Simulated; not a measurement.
# W(100) / 2 layers MgO / W(100): current against voltage, part 2 of 2

How much leaks through the barrier in W(100) / 2 layers MgO / W(100)?

unnamed code; plane-wave DFT, PBE+D3(BJ), PAW files; relaxation of a short slab with its lowest layers held; PAW set soft_1 (the session's first sound run).

So far. Step 2 (Relaxation of a short slab): The largest force component on a free atom ends at 0.0021 eV/Å, under the tolerance of 0.03, after 7 steps.

### Step 3. The bias sweep

Bulk layers are now laid under and over the relaxed middle, so that the leads repeat exactly. The density is solved on a 6×6 mesh with one point along the slab's normal, since vacuum closes the cell; the transmission takes a finer 16×16 mesh, because tunnelling weighs small parts of the zone. The current is taken at 300 K, and the energy step of 0.036 eV resolves that Fermi function; the density is filled with the wider smearing of 0.1 eV, which the coarser mesh needs. The outer part of each lead acts as a reservoir.

This step: plane-wave DFT, PBE, PAW files; density and current solved under bias between two reservoirs (Landauer), middle relaxed in a short slab, bulk layers laid on; PAW set soft_1.

System of this step: W(100) / 2 layers MgO / W(100). The cell holds 33 atoms: 29 W, 2 O and 2 Mg. Its edges and angles: a = 3.165 Å, b = 3.165 Å, c = 62.582 Å, α = 90.0°, β = 90.0°, γ = 90.0°. It derives from MgO and W. Regions: left lead, 15 atoms (15 W); barrier, 4 atoms (2 O and 2 Mg); right lead, 14 atoms (14 W). Vacuum lies along c.

The input, input.yaml:

```yaml
crystal:
  lattice:
    - [3.1648, 0.0, 0.0]
    - [0.0, 3.1648, 0.0]
    - [0.0, 0.0, 62.5823611146]
  atoms:
    - { symbol: W, position: [0.0, 0.0, 0.1118526031] }
    - { symbol: W, position: [0.5, 0.5, 0.137137683] }
    - { symbol: W, position: [0.0, 0.0, 0.1624227629] }
    - { symbol: W, position: [0.5, 0.5, 0.1877078428] }
    - { symbol: W, position: [0.0, 0.0, 0.2129929226] }
    - { symbol: W, position: [0.5, 0.5, 0.2382780025] }
    - { symbol: W, position: [0.0, 0.0, 0.2635630824] }
    - { symbol: W, position: [0.5, 0.5, 0.2888481623] }
    - { symbol: W, position: [0.0, 0.0, 0.3141332422] }
    - { symbol: W, position: [0.5, 0.5, 0.3394183221] }
    - { symbol: W, position: [0.0, 0.0, 0.3647034019] }
    - { symbol: W, position: [0.5, 0.5, 0.3899884818] }
    - { symbol: W, position: [0.0, 0.0, 0.4152735617] }
    - { symbol: W, position: [0.5, 0.5, 0.4416278224] }
    - { symbol: W, position: [0.0, 0.0, 0.4643372423] }
    - { symbol: O, position: [0.0, 0.0, 0.4984906162] }
    - { symbol: Mg, position: [0.5, 0.5, 0.4959785747] }
    - { symbol: O, position: [0.5, 0.5, 0.5285365769] }
    - { symbol: Mg, position: [0.0, 0.0, 0.5309979437] }
    - { symbol: W, position: [0.5, 0.5, 0.5626933485] }
    - { symbol: W, position: [0.0, 0.0, 0.5847264383] }
    - { symbol: W, position: [0.5, 0.5, 0.6100115182] }
    - { symbol: W, position: [0.0, 0.0, 0.6352965981] }
    - { symbol: W, position: [0.5, 0.5, 0.6605816779] }
    - { symbol: W, position: [0.0, 0.0, 0.6858667578] }
    - { symbol: W, position: [0.5, 0.5, 0.7111518377] }
    - { symbol: W, position: [0.0, 0.0, 0.7364369176] }
    - { symbol: W, position: [0.5, 0.5, 0.7617219975] }
    - { symbol: W, position: [0.0, 0.0, 0.7870070774] }
    - { symbol: W, position: [0.5, 0.5, 0.8122921572] }
    - { symbol: W, position: [0.0, 0.0, 0.8375772371] }
    - { symbol: W, position: [0.5, 0.5, 0.862862317] }
    - { symbol: W, position: [0.0, 0.0, 0.8881473969] }
kpoints:
  mp_grid: { grid: [6, 6, 1] }
hamiltonian:
  xc: pbe
  pseudopotentials: { kind: paw, paw: { folder: soft_1 } }
scf:
  occupations: { method: fermi_dirac, width: 0.1 }
  max_iter: 80
output:
  current_voltage:
    leads: [[5, 7], [26, 28]]
    bias: [0.25, 0.5, 1.0]
    kmesh: [16, 16]
    de: 0.036
    electrode_ends: [14, 19]
  write_potential: true
  write_density: true
  volumetric_format: npy
  elf: true
```

Run with:

```bash
> dft run input.yaml --threads 4 --pin off --max-ram 15360MiB --backend cpu --events-out ev --progress --plain --runs-dir out
```

Numbers of over 12 decimals in the logs are rounded to 6 here.

Log:

```text
[...]
Crystal: 33 atoms, lattice volume = 626.822 Å³
Basis set: ecut = 420 eV, 12329 PW (Γ)
Bands: 263, of which v1, the nominal top of the filled ones, is band 219 counted from 1 (218 counted from 0)
Symmetry: 8 space group operations
[...]
k-points: 10 of 36
[...]
SCF iter   1: F=—  HF=-306183.741070 eV  |F-HF|=—  |Δ(HF+E_count)|=         —  Δρ=7.17e-2  dr2=5.56e2  ethr=3.10e-3  ⟨swp⟩=6.8  Hψ=10458  notcnv=0
[...]
SCF iter  13: F=-306171.119799 eV  HF=-306171.119799 eV  |F-HF|=3.90e-8  |Δ(HF+E_count)|=   1.86e-8  Δρ=1.51e-6  dr2=4.51e-8  ethr=2.28e-11  ⟨swp⟩=13.6  Hψ=8352  notcnv=0
SCF 1 converged in 13 iterations: F = -306171.119799 eV  dr2 = 4.51e-8
[...]
bias +0 V, iteration  1: dr2 2.30e-2 eV, mean Fermi level 16.2842 eV
bias +0 V, iteration  2: dr2 3.89e-3 eV, mean Fermi level 16.2874 eV
bias +0 V, iteration  3: dr2 7.47e-4 eV, mean Fermi level 16.2864 eV
bias +0 V, iteration  4: dr2 1.05e-4 eV, mean Fermi level 16.2867 eV
bias +0 V, iteration  5: dr2 1.05e-5 eV, mean Fermi level 16.2870 eV
bias +0 V, iteration  6: dr2 6.20e-7 eV, mean Fermi level 16.2870 eV
bias +0 V, iteration  7: dr2 7.60e-8 eV, mean Fermi level 16.2871 eV
bias +0.25 V, iteration  1: dr2 6.51e1 eV, mean Fermi level 16.2858 eV
bias +0.25 V, iteration  2: dr2 1.12e1 eV, mean Fermi level 16.2829 eV
bias +0.25 V, iteration  3: dr2 6.78e-1 eV, mean Fermi level 16.2832 eV
bias +0.25 V, iteration  4: dr2 4.34e-2 eV, mean Fermi level 16.2815 eV
bias +0.25 V, iteration  5: dr2 3.04e-2 eV, mean Fermi level 16.2821 eV
bias +0.25 V, iteration  6: dr2 1.01e-3 eV, mean Fermi level 16.2822 eV
bias +0.25 V, iteration  7: dr2 2.35e-5 eV, mean Fermi level 16.2823 eV
bias +0.25 V, iteration  8: dr2 5.25e-6 eV, mean Fermi level 16.2823 eV
bias +0.25 V, iteration  9: dr2 8.95e-6 eV, mean Fermi level 16.2823 eV
bias +0.25 V, iteration 10: dr2 1.35e-6 eV, mean Fermi level 16.2824 eV
bias +0.25 V, iteration 11: dr2 9.07e-8 eV, mean Fermi level 16.2824 eV
bias +0.5 V, iteration  1: dr2 1.07e-1 eV, mean Fermi level 16.2766 eV
bias +0.5 V, iteration  2: dr2 2.41e-2 eV, mean Fermi level 16.2785 eV
bias +0.5 V, iteration  3: dr2 7.33e-4 eV, mean Fermi level 16.2777 eV
bias +0.5 V, iteration  4: dr2 6.12e-5 eV, mean Fermi level 16.2779 eV
bias +0.5 V, iteration  5: dr2 1.84e-4 eV, mean Fermi level 16.2778 eV
bias +0.5 V, iteration  6: dr2 2.60e-5 eV, mean Fermi level 16.2778 eV
bias +0.5 V, iteration  7: dr2 1.16e-6 eV, mean Fermi level 16.2778 eV
bias +0.5 V, iteration  8: dr2 9.39e-8 eV, mean Fermi level 16.2778 eV
bias +1 V, iteration  1: dr2 1.99e0 eV, mean Fermi level 16.2739 eV
bias +1 V, iteration  2: dr2 4.10e0 eV, mean Fermi level 16.2615 eV
bias +1 V, iteration  3: dr2 2.67e-1 eV, mean Fermi level 16.2678 eV
bias +1 V, iteration  4: dr2 1.82e-2 eV, mean Fermi level 16.2705 eV
bias +1 V, iteration  5: dr2 5.65e-3 eV, mean Fermi level 16.2705 eV
bias +1 V, iteration  6: dr2 2.77e-4 eV, mean Fermi level 16.2709 eV
bias +1 V, iteration  7: dr2 8.44e-5 eV, mean Fermi level 16.2707 eV
bias +1 V, iteration  8: dr2 3.80e-6 eV, mean Fermi level 16.2706 eV
bias +1 V, iteration  9: dr2 1.16e-6 eV, mean Fermi level 16.2706 eV
bias +1 V, iteration 10: dr2 8.27e-7 eV, mean Fermi level 16.2707 eV
bias +1 V, iteration 11: dr2 1.86e-7 eV, mean Fermi level 16.2707 eV
bias +1 V, iteration 12: dr2 4.31e-9 eV, mean Fermi level 16.2707 eV
transmission: 164 of 1620 steps passed
transmission: 324 of 1620 steps passed
[...]
transmission: 1665 of 1665 steps passed
[...]
SCF converged after 13 iterations
Free energy (F): -306171.119799 eV
[...]
Internal energy: -306170.451151 eV  (E = F + TS)
E sigma→0 (E₀):  -306170.785475 eV
Entropy (-TS):   -0.668648 eV (-20.262 meV/atom)
Fermi energy:    16.286971 eV
[...]
--- Band table (eV; the first three rows and the last of 10) ---
  k-point 0: bands = [... 215 lower, 15.8874, 15.8874, 15.9949, 15.9955, 16.0558, 16.0764, 16.0764, 16.1585, ... 40 higher]
  k-point 1: bands = [... 215 lower, 16.1894, 16.3435, 16.4062, 16.4108, 16.4110, 16.5652, 16.5758, 16.5861, ... 40 higher]
  k-point 2: bands = [... 215 lower, 15.7938, 15.9316, 16.1075, 16.1878, 16.2747, 16.3523, 16.4640, 16.4864, ... 40 higher]
  k-point 9: bands = [... 215 lower, 17.8167, 17.8167, 18.1149, 18.1149, 18.1905, 18.1917, 18.4258, 18.4258, ... 40 higher]
--- Current–voltage curve ---
  leads      : [5, 7] from 7.00 to 25.99 and [26, 28] from 36.59 to 55.58 Å, reservoirs outside 19.08 and 43.50
  electrodes : end at 29.06 and 35.21 Å
  density    : 378 bands, filled at a thermal energy of 1.000e-1 eV; current at 300 K
  bias (V)   current (A)   every other point   every other energy   edges, levels   drop (V)   electrons moved   misfit (meV)   iterations
        +0      0.0000e0            0.0000e0             0.0000e0        0.0000e0     +0.000            0.00e0          114.9   7
     +0.25     1.9035e-7           1.6462e-7            1.8218e-7       4.7791e-9     +0.243           3.91e-3          114.9   11
      +0.5     3.5580e-7           2.6677e-7            3.5554e-7       2.3253e-9     +0.483           7.95e-3          120.4   8
        +1     5.3110e-7           3.5216e-7            5.3181e-7       4.9552e-9     +0.983           1.74e-2          110.0   12
  At 0 V the conductance is 6.4664e-7 S, 6.4561e12 S/m².
```

Elapsed: 26 min, on 4 threads of Arm Neoverse V1, shared host; peak memory 5.8 GiB.

The column dr2 measures how far the density is from self-consistency, as an energy; F and HF (Harris–Foulkes) agree once it is small.

Numbers from this step:

```
free energy                               : -306171.1198 eV
energy at zero smearing                   : -306170.7855 eV
Fermi energy                              : 16.29 eV
conductance at 0 V                        : 6.46e12 S/m²
conductance at 0 V per cell               : 0.008346 G₀
current at 0.25 V                         : 1.90e-7 A
voltage drop at 0.25 V                    : 0.2432 V
current at 0.5 V                          : 3.56e-7 A
voltage drop at 0.5 V                     : 0.4829 V
current at 1 V                            : 5.31e-7 A
voltage drop at 1 V                       : 0.9826 V
cell area                                 : 10.02 Å²
I/V at the lowest positive bias, per cell : 0.009827 G₀
```

Cell area 10.016 Å². Table of current through one cell, I by bias:

| bias (V) | current through one cell, I (μA) |
| --- | --- |
| 0.000 | 0 |
| 0.250 | 0.190 |
| 0.500 | 0.356 |
| 1.000 | 0.531 |

Curves for up to five of the biases; the window between the two Fermi levels is ±V/2. Table of transmission per spin, zone mean by energy, zero at the mean Fermi level; read off at these points:

```csv
energy (eV),0 V,0.25 V,0.5 V,1 V
-0.792,-,-,-,0.0269
-0.684,-,-,-,0.0116
-0.576,-,-,-,0.00828
-0.468,-,-,0.0132,0.00688
-0.324,-,0.0252,0.0167,0.00574
-0.252,0.0607,0.0174,0.0520,0.00536
-0.216,0.0242,0.0149,0.0150,0.00705
-0.180,0.0530,0.0174,0.0110,0.00536
-0.108,0.0158,0.0299,0.00859,0.00609
0.000,0.00708,0.00698,0.0239,0.0125
0.108,0.00511,0.00457,0.00418,0.00582
0.216,0.00377,0.00316,0.00329,0.00677
0.324,-,0.00306,0.00267,0.00375
0.468,-,-,0.00287,0.00264
0.576,-,-,-,0.00254
0.684,-,-,-,0.00373
0.792,-,-,-,0.00772
```

Open channels of the leads at 0 V, zone mean against energy, zero at the Fermi level:

```
energy (eV)  channels left  channels right
     -0.288           1.13            1.13
     -0.252           1.16            1.16
     -0.216           1.16            1.16
     -0.180           1.15            1.15
     -0.144           1.18            1.15
     -0.108           1.18            1.18
     -0.072           1.16            1.18
     -0.036           1.26            1.26
      0.000           1.32            1.32
      0.036           1.41            1.41
      0.072           1.38            1.45
      0.108           1.38            1.40
      0.144           1.46            1.43
      0.180           1.49            1.40
      0.216           1.49            1.49
      0.252           1.59            1.49
      0.288           1.63            1.57
```

Table of Hartree potential energy less that at 0 V, planar mean by z:

```
z (Å)  0.25 V (eV)  0.5 V (eV)  1 V (eV)
  0.0     -0.00259    -0.00621   -0.0132
  2.5       0.0600       0.120     0.241
  5.0        0.115       0.230     0.464
  7.5        0.120       0.241     0.483
 10.0        0.120       0.241     0.484
 12.5        0.120       0.240     0.483
 15.0        0.119       0.237     0.482
 17.5        0.119       0.235     0.480
 20.0        0.119       0.235     0.482
 22.5        0.119       0.231     0.482
 25.0        0.118       0.225     0.477
 27.5        0.112       0.200     0.474
 30.0       0.0954       0.208     0.425
 32.5      -0.0263     -0.0408    -0.112
 35.0       -0.120      -0.225    -0.517
 37.5       -0.121      -0.221    -0.504
 40.0       -0.124      -0.245    -0.506
 42.5       -0.125      -0.251    -0.503
 45.0       -0.123      -0.248    -0.496
 47.5       -0.126      -0.254    -0.508
 50.0       -0.129      -0.258    -0.514
 52.5       -0.130      -0.260    -0.516
 55.0       -0.130      -0.260    -0.516
 57.5       -0.123      -0.247    -0.498
 60.0      -0.0674      -0.136    -0.276
```

Electrostatic potential energy in the ca plane at fractional y = 0.000, with atoms of W and O and Mg within 0.2 Å of it. With pseudopotentials it is smooth inside the atoms' cores, unlike the true potential.

Values in eV, 5 rows by 16 columns, each cell a mean:
```
-21 -16  15 -15 -21  14 -12 -23   5 -10   3 -22  14  10 -26  -6
  7   9  17   9   6  17  10   6  16  16  15  11  17  16   4  12
 16  16  17  16  16  17  16  16  17  17  17  16  17  17  15  16
 -2   1  16   2  -3  16   4  -4  14  12  13   3  16  15  -7   7
-24 -20  14 -19 -25  12 -16 -26   0 -19  -1 -28  13   8 -28 -10
```
Columns run along c (16.0 Å, from fractional 0.35 to 0.61 of the cell; values clipped at the 3rd and 97th percentile), rows up along a (3.2 Å). Atoms in or near the plane, at fractional coordinates: W at (0.36, 0.00), W at (0.42, 0.00), W at (0.46, 0.00), O at (0.50, 0.00), Mg at (0.53, 0.00), W at (0.58, 0.00).

Valence density in the ca plane at fractional y = 0.000, with atoms of W and O and Mg within 0.2 Å of it. It is the smooth field of the valence electrons, not physical close to the nuclei.

Values in e/Å³, 5 rows by 16 columns, each cell a mean:
```
 3  0  2  3  0  2  4  1  3  1  6  0  0  4  2  0
 0  0  0  1  0  0  1  0  0  0  0  0  0  1  0  0
 0  0  0  0  0  0  0  0  0  0  0  0  0  0  0  0
 1  0  1  1  0  1  1  0  1  0  0  0  0  1  1  0
 3  0  3  4  0  3  4  1  5  1 12  0  0  5  2  0
```
Columns run along c (16.0 Å, from fractional 0.37 to 0.63 of the cell), rows up along a (3.2 Å). Atoms in or near the plane, at fractional coordinates: W at (0.42, 0.00), W at (0.46, 0.00), O at (0.50, 0.00), Mg at (0.53, 0.00), W at (0.58, 0.00).

ELF in the ca plane at fractional y = 0.000, with atoms of W and O and Mg within 0.2 Å of it. It is the smooth field of the valence electrons, not physical close to the nuclei.

Ten even steps from '0' (0.03) to '9' (0.81), each cell a mean:
```
57576243267574242475672797993132304631675752
35663355336653464356641489972011015653356533
32123555532123555422222235420000025655321235
54445545554445545554453100000000025555543455
53235555543234555543332112100000025555432345
33333455423323465333321368751000025654333234
47775254258773353377861699992133204642577742
56156133275274241472472784893221304531651651
```
Columns run along c (16.0 Å, from fractional 0.35 to 0.61 of the cell), rows up along a (3.2 Å). Atoms in or near the plane, at fractional coordinates: W at (0.36, 0.00), W at (0.42, 0.00), W at (0.46, 0.00), O at (0.50, 0.00), Mg at (0.53, 0.00), W at (0.58, 0.00).

The biased cycles converged, and the potential of a lead differs from one period to the next by at most 120 meV, more than the few hundredths of an eV wanted.

By hand: at 1 V the transmission averages 0.00697 per spin between −V/2 and V/2, so I ≈ G0 T V = 7.748×10⁻⁵ S × 0.00697 × 1 V = 5.4e-7 A, against 5.3e-7 A from the program's sum.

### Step 4. Slope of the curve

This step: plane-wave DFT, PBE, PAW files; density and current solved under bias between two reservoirs (Landauer), differences of the sweep; PAW set soft_1.

The dI/dV by differences by bias:

```csv
bias (V),dI/dV by differences (G0 a cell)
0.125,0.00983
0.375,0.00854
0.750,0.00453
```

### Step 5. Results

| Property | Result |
| --- | --- |
| conductance at 0 V | 6.5e12 S/m² |
| current density at 0.25 V | 1.90e12 A/m² |
| current density at 0.5 V | 3.55e12 A/m² |
| current density at 1 V | 5.30e12 A/m² |
| voltage drop at 1 V | 0.983 V |

In words: The junction passes 5.3e12 A/m² at 1 V and has a conductance of 6.5e12 S/m² at 0 V. With 0.0083 G0 per surface cell the junction is in the tunnelling regime. 98.3 % of the bias falls between the cuts in the two leads at 1 V, the rest at the reservoirs. I/V changes by a factor of 0.70 from 0.25 to 1 V: the curve is sublinear. The leads' potential fails to repeat by up to 120 meV, more than the few hundredths of an eV wanted. On every other k-point the current differs by up to 34 % (at 1 V), so the mesh isn't converged. A semilocal functional makes the barrier's gap too small, which is expected to leave the current too high. Spin-orbit coupling is left out, which matters for W. The MgO is strained by 6.3 % in plane.

[Logs are printed without paths, hosts, clocks, repeated set-up lines and the standing remarks that a program may print on its own settings, such as how far it seeks lower states.]

[Hosts, paths, dates, database ids (printed as entryN), source tags and the programs' standing remarks are cut or masked in the printed files.]
